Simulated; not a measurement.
## WO2 monolayer (2H): modes against biaxial strain in the plane of the sheet

Aim: how do the optical modes of WO2 monolayer (2H) shift and split under this strain?

Program: an electronic-structure code. Level of theory: DFT LDA, scalar-relativistic, plane waves, PAW; PAW set soft_1. Results are calculated unless marked as measured.

Report form: the programs' logs are mostly left out.

## Step 1: The starting structure

The cell holds 3 atoms: 1 W and 2 O. Its edges and angles: a = 2.820 Å, b = 2.820 Å, c = 28.700 Å, α = 90.0°, β = 90.0°, γ = 120.0°. Vacuum lies along c. The height across the vacuum is the one that the program set for its solve, not the one typed.

## Step 2: Relaxation

The cell and atoms are relaxed, since residual forces and stress would shift the frequencies. The program lengthens the typed cell of 20.0 Å along the normal to 28.7 Å, as its cut-off of the electrostatics needs, and moves no atom.

input.yaml reads:

```yaml
crystal:
  lattice:
    - [2.82, 0.0, 0.0]
    - [-1.41, 2.44219, 0.0]
    - [0.0, 0.0, 20.0]
  atoms:
    - { symbol: W, position: [0.333333, 0.666667, 0.5] }
    - { symbol: O, position: [0.666667, 0.333333, 0.56125] }
    - { symbol: O, position: [0.666667, 0.333333, 0.43875] }
  periodic: [true, true, false]
kpoints:
  mp_grid: { grid: [12, 12, 1] }
hamiltonian:
  xc: lda
  pseudopotentials: { kind: paw, paw: { folder: soft_1 }, xc_functional: pbe }
scf:
  occupations: { method: gaussian, width: 0.02 }
output:
  forces: true
  stress: true
  eigenvalues: true
relax:
  adjacent_minimum: "off"
  f_tol: 0.005
  max_steps: 80
  cell: { stress_2d_tol: 0.02 }
```

The run is started by

```sh
dft run input.yaml --threads 4 --pin off --max-ram 16384MiB --backend cpu --events-out ev --progress --plain --runs-dir out
```

Elapsed: 13 s, on 4 threads of Arm Neoverse V2, shared host; peak memory 0.44 GiB; 48 s of CPU time.

The steps of the relaxation:

```csv
step,energy less that of the first step (eV),largest force component (eV/Å),volume (Å³)
1,0.0000,0.5017,197.66
2,-0.0240,0.1478,192.66
3,-0.0254,0.0494,194.06
4,-0.0256,0.0013,193.92
5*,-0.0234,0.0020,193.92
6,-0.0234,0.0010,193.85
7*,-0.0234,0.0010,193.85
```

Relaxation steps marked * repeat the geometry before them on a plane-wave basis chosen anew for their cell, so energy and pressure can jump there.

The run keeps the 12 symmetry operations that it works with, so distortions that break them were not tested.

```csv
cell as run,before,after,change
a (Å),2.820,2.793,-1.0 %
b (Å),2.820,2.793,-1.0 %
```

The relaxed structure:

```
W O
1.0
     2.79273    0.00000    0.00000
    -1.39637    2.41858    0.00000
     0.00000    0.00000   28.70000
W O
1 2
Direct
  0.33333 0.66667 0.34843
  0.66667 0.33333 0.39080
  0.66667 0.33333 0.30606
```

Numbers from this step:

```yaml
gap_on_the_k_mesh: 1.409 eV
area_per_atom: 2.251 Å²
```

The relaxation ends with a largest force component of 0.0010 eV/Å.

## Step 3: Tight relaxation

Phonons need small forces and stress, so the relaxation is finished with tight tolerances on 12×12×1 k points.

input.yaml, the sections that differ from step 2:

```yaml
crystal:
  lattice:
    - [2.7927317448, 0.0, 0.0]
    - [-1.3963658724, 2.418576637, 0.0]
    - [0.0, 0.0, 28.7]
  atoms:
    - { symbol: W, position: [0.3333333333, 0.6666666667, 0.3484320557] }
    - { symbol: O, position: [0.6666666667, 0.3333333333, 0.3908030299] }
    - { symbol: O, position: [0.6666666667, 0.3333333333, 0.3060610816] }
  periodic: [true, true, false]
scf:
  occupations: { method: fixed }
relax:
  adjacent_minimum: "off"
  f_tol: 0.001
  max_steps: 60
  cell: { stress_2d_tol: 0.002 }
# kpoints, hamiltonian, output: as in step 2
```

The job ended after 7.7 s (4 threads; peak memory 0.43 GiB; 29 s of CPU time).

Little changed from the start: no atom moved by 0.005 Å and no cell edge by 0.1 %.

The largest force component left is 0.0032 meV/Å, within the tolerances set.

## Step 4: Modes at rest

The force constants come from the linear response of the density to a displacement.

The modes at rest are the reference of the series.

input.yaml, the sections that differ from step 3:

```yaml
crystal:
  lattice:
    - [2.7927259918, 0.0, 0.0]
    - [-1.3963629959, 2.4185716547, 0.0]
    - [0.0, 0.0, 28.7]
  atoms:
    - { symbol: W, position: [0.3333333333, 0.6666666667, 0.3484320557] }
    - { symbol: O, position: [0.6666666667, 0.3333333333, 0.3908042388] }
    - { symbol: O, position: [0.6666666667, 0.3333333333, 0.3060598727] }
  periodic: [true, true, false]
output:
  eigenvalues: true
phonons:
  method: dfpt
# kpoints, hamiltonian, scf: as in step 3
# relax: removed
```

Wall time 23 s (4 threads); peak memory 0.73 GiB; 88 s of CPU time.

This step gave:

```yaml
sum_rule_residual_before_enforcement: 1.43e-4 eV/Å²
point_group: -6m2
highest_optical_mode_at_the_zone_centre_no_lo_to_term: 729.4 cm⁻¹
lowest_optical_zone_centre_mode: 502.0 cm⁻¹
```

Without the LO-TO term. Patterns of degenerate modes are one choice out of their space. The modes at Γ (shares of kinetic energy by element, %):

```csv
mode,frequency (cm⁻¹),symmetry,W %,O %
1,0.0,acoustic,85,15
2,0.0,acoustic,85,15
3,0.0,acoustic,85,15
4,502.0,E'',0,100
5,502.0,E'',0,100
6,510.5,E',15,85
7,510.5,E',15,85
8,721.2,A2'',15,85
9,729.4,A1',0,100
```

Displacements in mode 5 (502.0 cm⁻¹), the largest set to 1:
```
W1   0.00  0.00  0.00
O2   0.03  1.00  0.00
O3  -0.03 -1.00  0.00
```

Displacements in mode 6 (510.5 cm⁻¹), the largest set to 1:
```
W1   0.00 -0.17  0.00
O2   0.00  1.00  0.00
O3   0.00  1.00  0.00
```

Before it was imposed, the acoustic sum rule was missed by 1.4e-4 eV/Å². Small misses are needed for a sound result but don't prove that mesh and cutoff are converged. The lowest optical mode is real, 502 cm⁻¹.

## Step 5: Relaxation of a member: biaxial strain of +5 % in the plane of the sheet

The cell takes a biaxial strain of +5 % in the plane of the sheet. The cell is held, and the atoms relax in it.

input.yaml, the sections that differ from step 4:

```yaml
crystal:
  lattice:
    - [2.9323622913, 0.0, 0.0]
    - [-1.4661811456, 2.5395002374, 0.0]
    - [0.0, 0.0, 28.7]
  atoms:
    - { symbol: W, position: [0.3333333333, 0.6666666667, 0.3484320557] }
    - { symbol: O, position: [0.6666666667, 0.3333333333, 0.3897936974] }
    - { symbol: O, position: [0.6666666667, 0.3333333333, 0.3070704141] }
  periodic: [true, true, false]
scf:
  occupations: { method: gaussian, width: 0.02 }
output:
  forces: true
  stress: true
  eigenvalues: true
relax:
  adjacent_minimum: "off"
  f_tol: 0.001
  max_steps: 60
# kpoints, hamiltonian: as in step 4
# phonons: removed
```

It took 7.1 s on 4 threads; peak memory 0.44 GiB; 27 s of CPU time.

The steps of the relaxation:

```csv
step,energy less that of the first step (eV),largest force component (eV/Å)
1,0.0000,0.1856
2,-0.0010,0.0640
3,-0.0012,0.0003
4,-0.0012,0.0003
```

The run keeps the 12 symmetry operations that it works with, so distortions that break them were not tested.

Final coordinates:

```cif
data_structure
_symmetry_space_group_name_H-M 'P 1'
_symmetry_Int_Tables_number 1
_cell_length_a 2.9324
_cell_length_b 2.9324
_cell_length_c 28.7000
_cell_angle_alpha 90.000
_cell_angle_beta 90.000
_cell_angle_gamma 120.000
_cell_volume 213.72
loop_
_atom_site_label
_atom_site_type_symbol
_atom_site_fract_x
_atom_site_fract_y
_atom_site_fract_z
_atom_site_occupancy
W1 W 0.33333 0.66667 0.34843 1
O2 O 0.66667 0.33333 0.38958 1
O3 O 0.66667 0.33333 0.30729 1
```

This step gave:

| Property | Result |
| --- | --- |
| gap on the k-mesh | 0.2760 eV |
| area per atom | 2.482 Å² |

The largest force component left is 0.25 meV/Å.

## Step 6: Modes of this member: biaxial strain of +5 % in the plane of the sheet

The zone-centre modes follow for biaxial strain of +5 % in the plane of the sheet.

input.yaml, the sections that differ from step 5:

```yaml
crystal:
  lattice:
    - [2.9323622913, 0.0, 0.0]
    - [-1.4661811456, 2.5395002374, 0.0]
    - [0.0, 0.0, 28.7]
  atoms:
    - { symbol: W, position: [0.3333333333, 0.6666666667, 0.3484320557] }
    - { symbol: O, position: [0.6666666667, 0.3333333333, 0.3895753951] }
    - { symbol: O, position: [0.6666666667, 0.3333333333, 0.3072887164] }
  periodic: [true, true, false]
scf:
  occupations: { method: fixed }
output:
  eigenvalues: true
phonons:
  method: dfpt
# kpoints, hamiltonian: as in step 5
# relax: removed
```

The job ended after 24 s (4 threads; peak memory 0.77 GiB; 92 s of CPU time).

Numbers from this step:

| Quantity | Value |
| --- | --- |
| sum-rule residual before enforcement | 6.57e-5 eV/Å² |
| highest optical mode at the zone centre (no LO-TO term) | 713.5 cm⁻¹ |
| lowest optical zone-centre mode | 436.2 cm⁻¹ |

Without the LO-TO term. Patterns of degenerate modes are one choice out of their space. Modes at Γ, with each element's share of the kinetic energy:

```csv
mode,frequency (cm⁻¹),symmetry,W %,O %
1,0.0,acoustic,85,15
2,0.0,acoustic,85,15
3,0.0,acoustic,85,15
4,436.2,E',15,85
5,436.2,E',15,85
6,440.4,E'',0,100
7,440.4,E'',0,100
8,643.7,A2'',15,85
9,713.5,A1',0,100
```

Displacements in mode 5 (436.2 cm⁻¹), the largest set to 1:
```
W1   0.00 -0.17  0.00
O2   0.00  1.00  0.00
O3   0.00  1.00  0.00
```

Displacements in mode 7 (440.4 cm⁻¹), the largest set to 1:
```
W1   0.00  0.00  0.00
O2  -0.11 -1.00  0.00
O3   0.11  1.00  0.00
```

The lowest optical mode is real, 436 cm⁻¹, and the highest lies at 713.5 cm⁻¹.

Between step 4 and this run (strain 5 %) the value for the highest optical mode at the zone centre (no LO-TO term) moves from 729 cm⁻¹ to 714 cm⁻¹ (-2 %).

## Step 7: A member of the series: biaxial strain of -3 % in the plane of the sheet

The cell takes a biaxial strain of -3 % in the plane of the sheet. The cell is held, and the atoms relax in it.

input.yaml, the sections that differ from step 6:

```yaml
crystal:
  lattice:
    - [2.708944212, 0.0, 0.0]
    - [-1.354472106, 2.346014505, 0.0]
    - [0.0, 0.0, 28.7]
  atoms:
    - { symbol: W, position: [0.3333333333, 0.6666666667, 0.3484320557] }
    - { symbol: O, position: [0.6666666667, 0.3333333333, 0.3913945744] }
    - { symbol: O, position: [0.6666666667, 0.3333333333, 0.3054695371] }
  periodic: [true, true, false]
scf:
  occupations: { method: gaussian, width: 0.02 }
output:
  forces: true
  stress: true
  eigenvalues: true
relax:
  adjacent_minimum: "off"
  f_tol: 0.001
  max_steps: 60
# kpoints, hamiltonian: as in step 6
# phonons: removed
```

The job ended after 6.9 s (4 threads; peak memory 0.42 GiB).

Step by step:

```csv
step,energy less that of the first step (eV),largest force component (eV/Å)
1,0.0000,0.2965
2,-0.0027,0.0111
3,-0.0027,0.0109
4,-0.0027,0.0000
5,-0.0027,0.0000
```

The run keeps the 12 symmetry operations that it works with, so distortions that break them were not tested.

Final coordinates:

```xyz
3
Lattice="2.7089 0.0000 0.0000 -1.3545 2.3460 0.0000 0.0000 0.0000 28.7000" Properties=species:S:1:pos:R:3
W     0.0000    1.5640   10.0000
O     1.3545    0.7820   11.2421
O     1.3545    0.7820    8.7579
```

Numbers from this step:

```yaml
gap_on_the_k_mesh: 2.284 eV
area_per_atom: 2.118 Å²
```

The largest force component left is 0.025 meV/Å.

## Step 8: Modes of this member: biaxial strain of -3 % in the plane of the sheet

The zone-centre modes follow for biaxial strain of -3 % in the plane of the sheet.

input.yaml, the sections that differ from step 7:

```yaml
crystal:
  lattice:
    - [2.708944212, 0.0, 0.0]
    - [-1.354472106, 2.346014505, 0.0]
    - [0.0, 0.0, 28.7]
  atoms:
    - { symbol: W, position: [0.3333333333, 0.6666666667, 0.3484320557] }
    - { symbol: O, position: [0.6666666667, 0.3333333333, 0.3917114154] }
    - { symbol: O, position: [0.6666666667, 0.3333333333, 0.3051526961] }
  periodic: [true, true, false]
scf:
  occupations: { method: fixed }
output:
  eigenvalues: true
phonons:
  method: dfpt
# kpoints, hamiltonian: as in step 7
# relax: removed
```

Run time: 22 s. Hardware: 4 threads; peak memory 0.7 GiB; 84 s of CPU time.

Numbers from this step:

```
sum-rule residual before enforcement                    : 1.78e-4 eV/Å²
highest optical mode at the zone centre (no LO-TO term) : 765.4 cm⁻¹
lowest optical zone-centre mode                         : 529.8 cm⁻¹
```

Without the LO-TO term. Patterns of degenerate modes are one choice out of their space. Modes at Γ, with each element's share of the kinetic energy:

```csv
mode,frequency (cm⁻¹),symmetry,W %,O %
1,0.0,acoustic,85,15
2,0.0,acoustic,85,15
3,0.0,acoustic,85,15
4,529.8,E'',0,100
5,529.8,E'',0,100
6,546.7,E',15,85
7,546.7,E',15,85
8,739.4,A1',0,100
9,765.4,A2'',15,85
```

The lowest optical mode is real, 530 cm⁻¹, and the highest lies at 765.4 cm⁻¹.

For the highest optical mode at the zone centre (no LO-TO term), step 4 gave 729 cm⁻¹; this run, with strain -3 %, gives 765 cm⁻¹ (+5 %).

## Step 9: All members side by side

The members are set side by side, also those not shown above.

Energies are extrapolated to zero smearing, and E0 is that at rest; the cell is clamped and the atoms are relaxed. State of the crystal along the series:

```csv
strain (%),E - E0 (meV/atom),gap on mesh (eV)
-3,51.48,2.284
-2,22.41,2.015
-1,5.476,1.7
0,0,1.409
1,5.241,1.14
2,20.51,0.893
3,45.15,0.6675
4,78.45,0.462
5,119.9,0.276
```

Optical modes are counted from below at rest and tracked from member to member by their patterns, and modes that stay within 0.3 cm⁻¹ of each other stand once; labels, where given, are those at rest; the cell is clamped and the atoms are relaxed. Optical modes along the series:

```csv
strain (%),optical mode 1 E'' (cm⁻¹),optical mode 2 E' (cm⁻¹),optical mode 3 A2'' (cm⁻¹),optical mode 4 A1' (cm⁻¹)
-3,529.8,546.7,765.4,739.4
-2,521.3,535.5,751,736
-1,512.1,523.4,736.3,732.7
0,502,510.5,721.2,729.4
1,491.1,496.9,705.9,726.1
2,479.4,482.6,690.5,722.9
3,467.1,467.7,674.9,719.8
4,454.1,452.2,659.3,716.6
5,440.4,436.2,643.7,713.5
```

Value and slope at zero strain of a cubic (a lower polynomial where under five rows exist) through the rows within 2 % of rest. Slopes at rest:

```csv
mode,frequency (cm⁻¹),shift per percent of strain (cm⁻¹)
optical mode 1 E'',502,-10.5
optical mode 2 E',510.5,-13.24
optical mode 3 A2'',721.2,-15.18
optical mode 4 A1',729.4,-3.29
```

## Step 10: Results

```
members                                                          : 9
highest optical mode at the zone centre (no LO-TO term), at rest : 729.4 cm⁻¹
optical mode 1 E'', shift per percent                            : -10.50 cm⁻¹
optical mode 2 E', shift per percent                             : -13.24 cm⁻¹
optical mode 3 A2'', shift per percent                           : -15.18 cm⁻¹
optical mode 4 A1', shift per percent                            : -3.29 cm⁻¹
```

What this shows: The fastest shift in the table of slopes is -15.2 cm⁻¹ for each percent (optical mode 3 A2''). These are harmonic frequencies at zero temperature: anharmonic shifts, linewidths and thermal expansion are left out. Spin-orbit coupling is left out, which can matter for the heavy elements here. The starting cell was built on a prototype and not taken from a measurement. The PAW files were made for PBE; the program adapts parts of them to the functional of the run, but their partial waves stay those of PBE, an approximation that was not tested in this session. Only the zone centre was solved, so an instability at another wavevector cannot show here. In a sheet the LO-TO splitting vanishes at the zone centre, so no such term is missing here.

[Logs are printed without paths, hosts, clocks, repeated set-up lines and the standing remarks that a program may print on its own settings, such as how far it seeks lower states.]

[Hosts, paths, dates, database ids (printed as entryN), source tags and the programs' standing remarks are cut or masked in the printed files.]
